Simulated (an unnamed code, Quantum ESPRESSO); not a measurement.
# Ballistic transmission: Ga chain with one atom pushed 1.0 Å aside at constant bond length, part 2 of 4

Aim: the zero-bias transmission with pwcond for this junction: Ga chain with one atom pushed 1.0 Å aside at constant bond length.

Quantum ESPRESSO 7.5; plane-wave DFT, PBEsol, GBRV ultrasoft pseudopotentials; cross-check by the unnamed code with PAW datasets.

So far. Step 2 (SCF with pw.x): The run needed 20 iterations to bring the estimated error under 1e-07 Ry; the largest force on any atom, held or free, is 0.12 eV/Å.

## (3) Transmission with pwcond.x

Level of this step: transmission by pwcond, lead and junction from one cell; plane-wave DFT, PBEsol, GBRV ultrasoft pseudopotentials (Quantum ESPRESSO).

prefixt takes both regions from one run: the lead from 0 to bdl, the scattering region from bdl to bds (units of alat). ikind = 1 puts the same lead on both sides. The program's T_tot counts both spins in a run without spin; the tables below give T per spin.

cond.in

```
&inputcond
  outdir = './out'
  prefixt = 'scf'
  tran_file = 'cond.dat'
  bdl = 0.6800000000
  bds = 3.6855308853
  ikind = 1
  ewind = 4.0
  epsproj = 1e-05
  nz1 = 7
  energy0 = 2.0
  denergy = -0.1
/
1
  0.00000000 0.00000000 1.00000000
41
```

The run is started by

```
$ OMP_NUM_THREADS=1 mpirun -n 4 pwcond.x -in cond.in > cond.out
```

What it wrote:

```text
[banner, memory and clock lines left out]
Program PWCOND v.7.5 starts

          URL

     ./out/scf.save/

     IMPORTANT: XC functional enforced from input :
     Exchange-correlation= PBESOL
                           (   1   4  10   8   0   0   0)
     Any further DFT definition will be discarded
     Please, verify this is what you really want

     negative rho (up, down):  1.921E-04 0.000E+00
     Reading collected, re-writing distributed wavefunctions

===== INPUT FILE containing all the regions =====

     GEOMETRY:

     lattice parameter (alat)  =      14.1729  a.u.
     the volume                =   10492.5355 (a.u.)^3
     the cross section         =     200.8724 (a.u.)^2
     l of the unit cell        =       3.6855 (alat)
     number of atoms/cell      =           11
     number of atomic types    =            1

     crystal axes: (cart. coord. in units of alat)
               a(1) = (  1.0000  0.0000  0.0000 )
               a(2) = (  0.0000  1.0000  0.0000 )
               a(3) = (  0.0000  0.0000  3.6855 )

   Cartesian axes

     site n.     atom                  positions (alat units)
          1        Ga     tau(  1)=(  0.5000  0.5000  3.6855  )
          2        Ga     tau(  2)=(  0.5000  0.5000  0.3400  )
          3        Ga     tau(  3)=(  0.5000  0.5000  0.6800  )
          4        Ga     tau(  4)=(  0.5000  0.5000  1.0200  )
          5        Ga     tau(  5)=(  0.5000  0.5000  1.3600  )
          6        Ga     tau(  6)=(  0.6333  0.5000  1.6728  )
          7        Ga     tau(  7)=(  0.5000  0.5000  1.9855  )
          8        Ga     tau(  8)=(  0.5000  0.5000  2.3255  )
          9        Ga     tau(  9)=(  0.5000  0.5000  2.6655  )
         10        Ga     tau( 10)=(  0.5000  0.5000  3.0055  )
         11        Ga     tau( 11)=(  0.5000  0.5000  3.3455  )

     nr1s                      =           54
     nr2s                      =           54
     nr3s                      =          200
     nr1sx                     =           54
     nr2sx                     =           54
     nr3sx                     =          200
     nr1                       =           60
     nr2                       =           60
     nr3                       =          225
     nr1x                      =           60
     nr2x                      =           60
     nr3x                      =          225

 _______________________________
  Radii of nonlocal spheres:

     type       ibeta     ang. mom.          radius (alat units)
       Ga         1         0                    0.1285
       Ga         2         0                    0.1285
       Ga         3         1                    0.1285
       Ga         4         1                    0.1285
       Ga         5         2                    0.1285
       Ga         6         2                    0.1285
----- General information -----

--- T calc. with identical leads (ikind=1) ---

     nrx                       =           54
     nry                       =           54
     nz1                       =            7

     energy0               =         2.0E+00
     denergy               =        -1.0E-01
     nenergy               =         41
     ecut2d                =         3.4E+01
     ewind                 =         4.0E+00
     epsproj               =         1.0E-05

     number of k_|| points=    1
                       cryst. coord.
        k(    1) = (   0.0000000   0.0000000), wk =   1.0000000
----- Information about left/right lead -----

     nocros                   =           18
     noins                    =           18
     norb                     =           54
     norbf                    =          180
     nrz                      =           37

      iorb      type   ibeta   ang. mom.   m       position (alat)
        1        1       1        0        1   taunew(   1)=(  0.5000  0.5000  0.0000)
        2        1       2        0        1   taunew(   2)=(  0.5000  0.5000  0.0000)
        3        1       3        1        1   taunew(   3)=(  0.5000  0.5000  0.0000)
        4        1       3        1        2   taunew(   4)=(  0.5000  0.5000  0.0000)
        5        1       3        1        3   taunew(   5)=(  0.5000  0.5000  0.0000)
        6        1       4        1        1   taunew(   6)=(  0.5000  0.5000  0.0000)
        7        1       4        1        2   taunew(   7)=(  0.5000  0.5000  0.0000)
        8        1       4        1        3   taunew(   8)=(  0.5000  0.5000  0.0000)
        9        1       5        2        1   taunew(   9)=(  0.5000  0.5000  0.0000)
       10        1       5        2        2   taunew(  10)=(  0.5000  0.5000  0.0000)
       11        1       5        2        3   taunew(  11)=(  0.5000  0.5000  0.0000)
       12        1       5        2        4   taunew(  12)=(  0.5000  0.5000  0.0000)
       13        1       5        2        5   taunew(  13)=(  0.5000  0.5000  0.0000)
       14        1       6        2        1   taunew(  14)=(  0.5000  0.5000  0.0000)
       15        1       6        2        2   taunew(  15)=(  0.5000  0.5000  0.0000)
       16        1       6        2        3   taunew(  16)=(  0.5000  0.5000  0.0000)
       17        1       6        2        4   taunew(  17)=(  0.5000  0.5000  0.0000)
       18        1       6        2        5   taunew(  18)=(  0.5000  0.5000  0.0000)
       19        1       1        0        1   taunew(  19)=(  0.5000  0.5000  0.3400)
       20        1       2        0        1   taunew(  20)=(  0.5000  0.5000  0.3400)
       21        1       3        1        1   taunew(  21)=(  0.5000  0.5000  0.3400)
       22        1       3        1        2   taunew(  22)=(  0.5000  0.5000  0.3400)
       23        1       3        1        3   taunew(  23)=(  0.5000  0.5000  0.3400)
       24        1       4        1        1   taunew(  24)=(  0.5000  0.5000  0.3400)
       25        1       4        1        2   taunew(  25)=(  0.5000  0.5000  0.3400)
       26        1       4        1        3   taunew(  26)=(  0.5000  0.5000  0.3400)
       27        1       5        2        1   taunew(  27)=(  0.5000  0.5000  0.3400)
       28        1       5        2        2   taunew(  28)=(  0.5000  0.5000  0.3400)
       29        1       5        2        3   taunew(  29)=(  0.5000  0.5000  0.3400)
       30        1       5        2        4   taunew(  30)=(  0.5000  0.5000  0.3400)
       31        1       5        2        5   taunew(  31)=(  0.5000  0.5000  0.3400)
       32        1       6        2        1   taunew(  32)=(  0.5000  0.5000  0.3400)
       33        1       6        2        2   taunew(  33)=(  0.5000  0.5000  0.3400)
[...]
168        1       4        1        1   taunew( 168)=(  0.5000  0.5000  3.0055)
      169        1       4        1        2   taunew( 169)=(  0.5000  0.5000  3.0055)
      170        1       4        1        3   taunew( 170)=(  0.5000  0.5000  3.0055)
      171        1       5        2        1   taunew( 171)=(  0.5000  0.5000  3.0055)
      172        1       5        2        2   taunew( 172)=(  0.5000  0.5000  3.0055)
      173        1       5        2        3   taunew( 173)=(  0.5000  0.5000  3.0055)
      174        1       5        2        4   taunew( 174)=(  0.5000  0.5000  3.0055)
      175        1       5        2        5   taunew( 175)=(  0.5000  0.5000  3.0055)
      176        1       6        2        1   taunew( 176)=(  0.5000  0.5000  3.0055)
      177        1       6        2        2   taunew( 177)=(  0.5000  0.5000  3.0055)
      178        1       6        2        3   taunew( 178)=(  0.5000  0.5000  3.0055)
      179        1       6        2        4   taunew( 179)=(  0.5000  0.5000  3.0055)
      180        1       6        2        5   taunew( 180)=(  0.5000  0.5000  3.0055)
 ngper, shell number =          545          70
 ngper, n2d =          545         185
---  E-Ef =    2.0000000  k =    0.0000000   0.0000000
---  ie =          1  ik =          1
 Nchannels of the left tip =            3
 Right moving states:
   k1(2pi/a)   k2(2pi/a)   E-Ef (eV)
   0.2560002   0.0000025   2.0000000
  -0.3894604   0.0000021   2.0000000
  -0.3894604   0.0000021   2.0000000
 Left moving states:
   k1(2pi/a)   k2(2pi/a)   E-Ef (eV)
  -0.2560002   0.0000025   2.0000000
   0.3894604   0.0000021   2.0000000
   0.3894604   0.0000021   2.0000000

 to transmit
 Band j to band i transmissions and reflections:
    j         i     |T_ij|^2    |R_ij|^2

    1 -->     1     0.40856     0.08057
    1 -->     2     0.50228     0.00000
    1 -->     3     0.00010     0.00849
   Total T_j, R_j =    0.91094  0.08906

    2 -->     1     0.50390     0.00849
    2 -->     2     0.39325     0.00002
    2 -->     3     0.00020     0.09414
   Total T_j, R_j =    0.89735  0.10265

    3 -->     1     0.00010     0.00000
    3 -->     2     0.00020     0.00037
    3 -->     3     0.99931     0.00002
   Total T_j, R_j =    0.99961  0.00039

E-Ef(ev), T(x2 spins) =    2.0000000   5.6157824
---  E-Ef =    1.9000000  k =    0.0000000   0.0000000
---  ie =          2  ik =          1
 Nchannels of the left tip =            3
 Right moving states:
   k1(2pi/a)   k2(2pi/a)   E-Ef (eV)
   0.2492835   0.0000025   1.9000000
  -0.4040352   0.0000021   1.9000000
  -0.4040352   0.0000021   1.9000000
 Left moving states:
   k1(2pi/a)   k2(2pi/a)   E-Ef (eV)
  -0.2492835   0.0000025   1.9000000
   0.4040352   0.0000021   1.9000000
   0.4040352   0.0000021   1.9000000

 to transmit
 Band j to band i transmissions and reflections:
    j         i     |T_ij|^2    |R_ij|^2

    1 -->     1     0.37403     0.08406
    1 -->     2     0.53662     0.00000
    1 -->     3     0.00008     0.00522
   Total T_j, R_j =    0.91072  0.08928

    2 -->     1     0.53782     0.00522
    2 -->     2     0.38319     0.00001
    2 -->     3     0.00013     0.07363
   Total T_j, R_j =    0.92114  0.07886

    3 -->     1     0.00008     0.00000
    3 -->     2     0.00013     0.00037
    3 -->     3     0.99941     0.00001
   Total T_j, R_j =    0.99962  0.00038

E-Ef(ev), T(x2 spins) =    1.9000000   5.6629666
---  E-Ef =    1.8000000  k =    0.0000000   0.0000000
---  ie =          3  ik =          1
 Nchannels of the left tip =            3
 Right moving states:
   k1(2pi/a)   k2(2pi/a)   E-Ef (eV)
   0.2425364   0.0000025   1.8000000
  -0.4188975   0.0000021   1.8000000
  -0.4189670   0.0000008   1.8000000
 Left moving states:
   k1(2pi/a)   k2(2pi/a)   E-Ef (eV)
  -0.2425364   0.0000025   1.8000000
   0.4188975   0.0000021   1.8000000
   0.4188975   0.0000021   1.8000000

 to transmit
 Band j to band i transmissions and reflections:
    j         i     |T_ij|^2    |R_ij|^2

    1 -->     1     0.34231     0.08747
    1 -->     2     0.00005     0.00000
    1 -->     3     0.56598     0.00418
   Total T_j, R_j =    0.90834  0.09166

    2 -->     1     0.00005     0.00000
    2 -->     2     0.99949     0.00037
    2 -->     3     0.00008     0.00001
   Total T_j, R_j =    0.99963  0.00037

    3 -->     1     0.56639     0.00418
    3 -->     2     0.00008     0.00001
    3 -->     3     0.37024     0.05909
   Total T_j, R_j =    0.93672  0.06328

E-Ef(ev), T(x2 spins) =    1.8000000   5.6893894
[... further energies and points left out ...]
---  E-Ef =   -1.8000000  k =    0.0000000   0.0000000
---  ie =         39  ik =          1
 Nchannels of the left tip =            1
 Right moving states:
   k1(2pi/a)   k2(2pi/a)   E-Ef (eV)
  -0.0283127   0.0000014  -1.8000000
 Left moving states:
   k1(2pi/a)   k2(2pi/a)   E-Ef (eV)
   0.0283127   0.0000014  -1.8000000

 to transmit
 Band j to band i transmissions and reflections:
    j         i     |T_ij|^2    |R_ij|^2

    1 -->     1     0.91257     0.08743
   Total T_j, R_j =    0.91257  0.08743

E-Ef(ev), T(x2 spins) =   -1.8000000   1.8251476
---  E-Ef =   -1.9000000  k =    0.0000000   0.0000000
---  ie =         40  ik =          1
 Nchannels of the left tip =            1
 Right moving states:
   k1(2pi/a)   k2(2pi/a)   E-Ef (eV)
  -0.0370116   0.0000014  -1.9000000
 Left moving states:
   k1(2pi/a)   k2(2pi/a)   E-Ef (eV)
   0.0370116   0.0000014  -1.9000000

 to transmit
 Band j to band i transmissions and reflections:
    j         i     |T_ij|^2    |R_ij|^2

    1 -->     1     0.92474     0.07526
   Total T_j, R_j =    0.92474  0.07526

E-Ef(ev), T(x2 spins) =   -1.9000000   1.8494830
---  E-Ef =   -2.0000000  k =    0.0000000   0.0000000
---  ie =         41  ik =          1
 Nchannels of the left tip =            1
 Right moving states:
   k1(2pi/a)   k2(2pi/a)   E-Ef (eV)
  -0.0457594   0.0000014  -2.0000000
 Left moving states:
   k1(2pi/a)   k2(2pi/a)   E-Ef (eV)
   0.0457594   0.0000014  -2.0000000

 to transmit
 Band j to band i transmissions and reflections:
    j         i     |T_ij|^2    |R_ij|^2

    1 -->     1     0.93414     0.06586
   Total T_j, R_j =    0.93414  0.06586

E-Ef(ev), T(x2 spins) =   -2.0000000   1.8682788
   T_tot     2.00000      0.56158E+01
   T_tot     1.90000      0.56630E+01
   T_tot     1.80000      0.56894E+01
   T_tot     1.70000      0.57007E+01
   T_tot     1.60000      0.57007E+01
   T_tot     1.50000      0.56917E+01
   T_tot     1.40000      0.56747E+01
   T_tot     1.30000      0.55037E+01
   T_tot     1.20000      0.56260E+01
   T_tot     1.10000      0.55925E+01
   T_tot     1.00000      0.55530E+01
   T_tot     0.90000      0.55077E+01
   T_tot     0.80000      0.54566E+01
   T_tot     0.70000      0.53997E+01
   T_tot     0.60000      0.53372E+01
   T_tot     0.50000      0.52693E+01
   T_tot     0.40000      0.51962E+01
   T_tot     0.30000      0.51189E+01
   T_tot     0.20000      0.50386E+01
   T_tot     0.10000      0.49528E+01
   T_tot    -0.00000      0.48419E+01
   T_tot    -0.10000      0.46343E+01
   T_tot    -0.20000      0.34564E+01
   T_tot    -0.30000      0.57335E+00
   T_tot    -0.40000      0.81103E+00
   T_tot    -0.50000      0.10064E+01
   T_tot    -0.60000      0.11661E+01
   T_tot    -0.70000      0.12962E+01
   T_tot    -0.80000      0.14028E+01
   T_tot    -0.90000      0.14909E+01
   T_tot    -1.00000      0.15647E+01
   T_tot    -1.10000      0.16275E+01
   T_tot    -1.20000      0.16816E+01
   T_tot    -1.30000      0.17266E+01
   T_tot    -1.40000      0.14405E+01
   T_tot    -1.50000      0.00000E+00
   T_tot    -1.60000      0.17158E+01
   T_tot    -1.70000      0.17900E+01
   T_tot    -1.80000      0.18251E+01
   T_tot    -1.90000      0.18495E+01
   T_tot    -2.00000      0.18683E+01

Note: The following floating-point exceptions are signalling: IEEE_UNDERFLOW_FLAG
Note: The following floating-point exceptions are signalling: IEEE_UNDERFLOW_FLAG
Note: The following floating-point exceptions are signalling: IEEE_UNDERFLOW_FLAG
Note: The following floating-point exceptions are signalling: IEEE_UNDERFLOW_FLAG
```

Read from the output:

| Item | Value |
| --- | --- |
| lead channels at the Fermi level, one spin | 3 |
| transmission at the Fermi level, one spin | 2.421 |
| conductance | 2.421 G₀ |

Per spin. Table of open channels by energy, zero at the Fermi level:

| energy (eV) | open channels |
| --- | --- |
| -2.00 | 1 |
| -1.90 | 1 |
| -1.80 | 1 |
| -1.70 | 1 |
| -1.60 | 1 |
| -1.50 | 0 |
| -1.40 | 1 |
| -1.20 | 1 |
| -1.10 | 1 |
| -1.00 | 1 |
| -0.90 | 1 |
| -0.80 | 1 |
| -0.70 | 1 |
| -0.60 | 1 |
| -0.50 | 1 |
| -0.40 | 1 |
| -0.30 | 1 |
| -0.20 | 3 |
| -0.10 | 3 |
| 0.00 | 3 |
| 0.10 | 3 |
| 0.20 | 3 |
| 0.30 | 3 |
| 0.40 | 3 |
| 0.50 | 3 |
| 0.60 | 3 |
| 0.70 | 3 |
| 0.80 | 3 |
| 0.90 | 3 |
| 1.00 | 3 |
| 1.10 | 3 |
| 1.20 | 3 |
| 1.40 | 3 |
| 1.50 | 3 |
| 1.60 | 3 |
| 1.70 | 3 |
| 1.80 | 3 |
| 1.90 | 3 |
| 2.00 | 3 |

Per spin. The transmission by energy, zero at the Fermi level:

| energy (eV) | transmission |
| --- | --- |
| -2.00 | 0.934 |
| -1.90 | 0.925 |
| -1.80 | 0.913 |
| -1.70 | 0.895 |
| -1.60 | 0.858 |
| -1.50 | 0 |
| -1.40 | 0.720 |
| -1.30 | 0.863 |
| -1.20 | 0.841 |
| -1.10 | 0.814 |
| -1.00 | 0.782 |
| -0.90 | 0.745 |
| -0.80 | 0.701 |
| -0.70 | 0.648 |
| -0.60 | 0.583 |
| -0.50 | 0.503 |
| -0.40 | 0.406 |
| -0.30 | 0.287 |
| -0.20 | 1.73 |
| -0.10 | 2.32 |
| 0.00 | 2.42 |
| 0.10 | 2.48 |
| 0.20 | 2.52 |
| 0.30 | 2.56 |
| 0.40 | 2.60 |
| 0.50 | 2.63 |
| 0.60 | 2.67 |
| 0.70 | 2.70 |
| 0.80 | 2.73 |
| 0.90 | 2.75 |
| 1.00 | 2.78 |
| 1.10 | 2.80 |
| 1.20 | 2.81 |
| 1.40 | 2.84 |
| 1.50 | 2.85 |
| 1.60 | 2.85 |
| 1.70 | 2.85 |
| 1.80 | 2.84 |
| 1.90 | 2.83 |
| 2.00 | 2.81 |

At no point does T exceed the number of channels.

(Part 2 of 4 ends here.)

[Logs are printed without paths, hosts, clocks, repeated set-up lines and the standing remarks that a program may print on its own settings, such as how far it seeks lower states.]

[Hosts, paths, dates, database ids (printed as entryN), source tags and the programs' standing remarks are cut or masked in the printed files.]

[Maps of the electrostatic potential energy from the unnamed code leave out the sawtooth potential of an applied field or a dipole correction, so their vacuum need not be flat; planar profiles and work functions include it.]
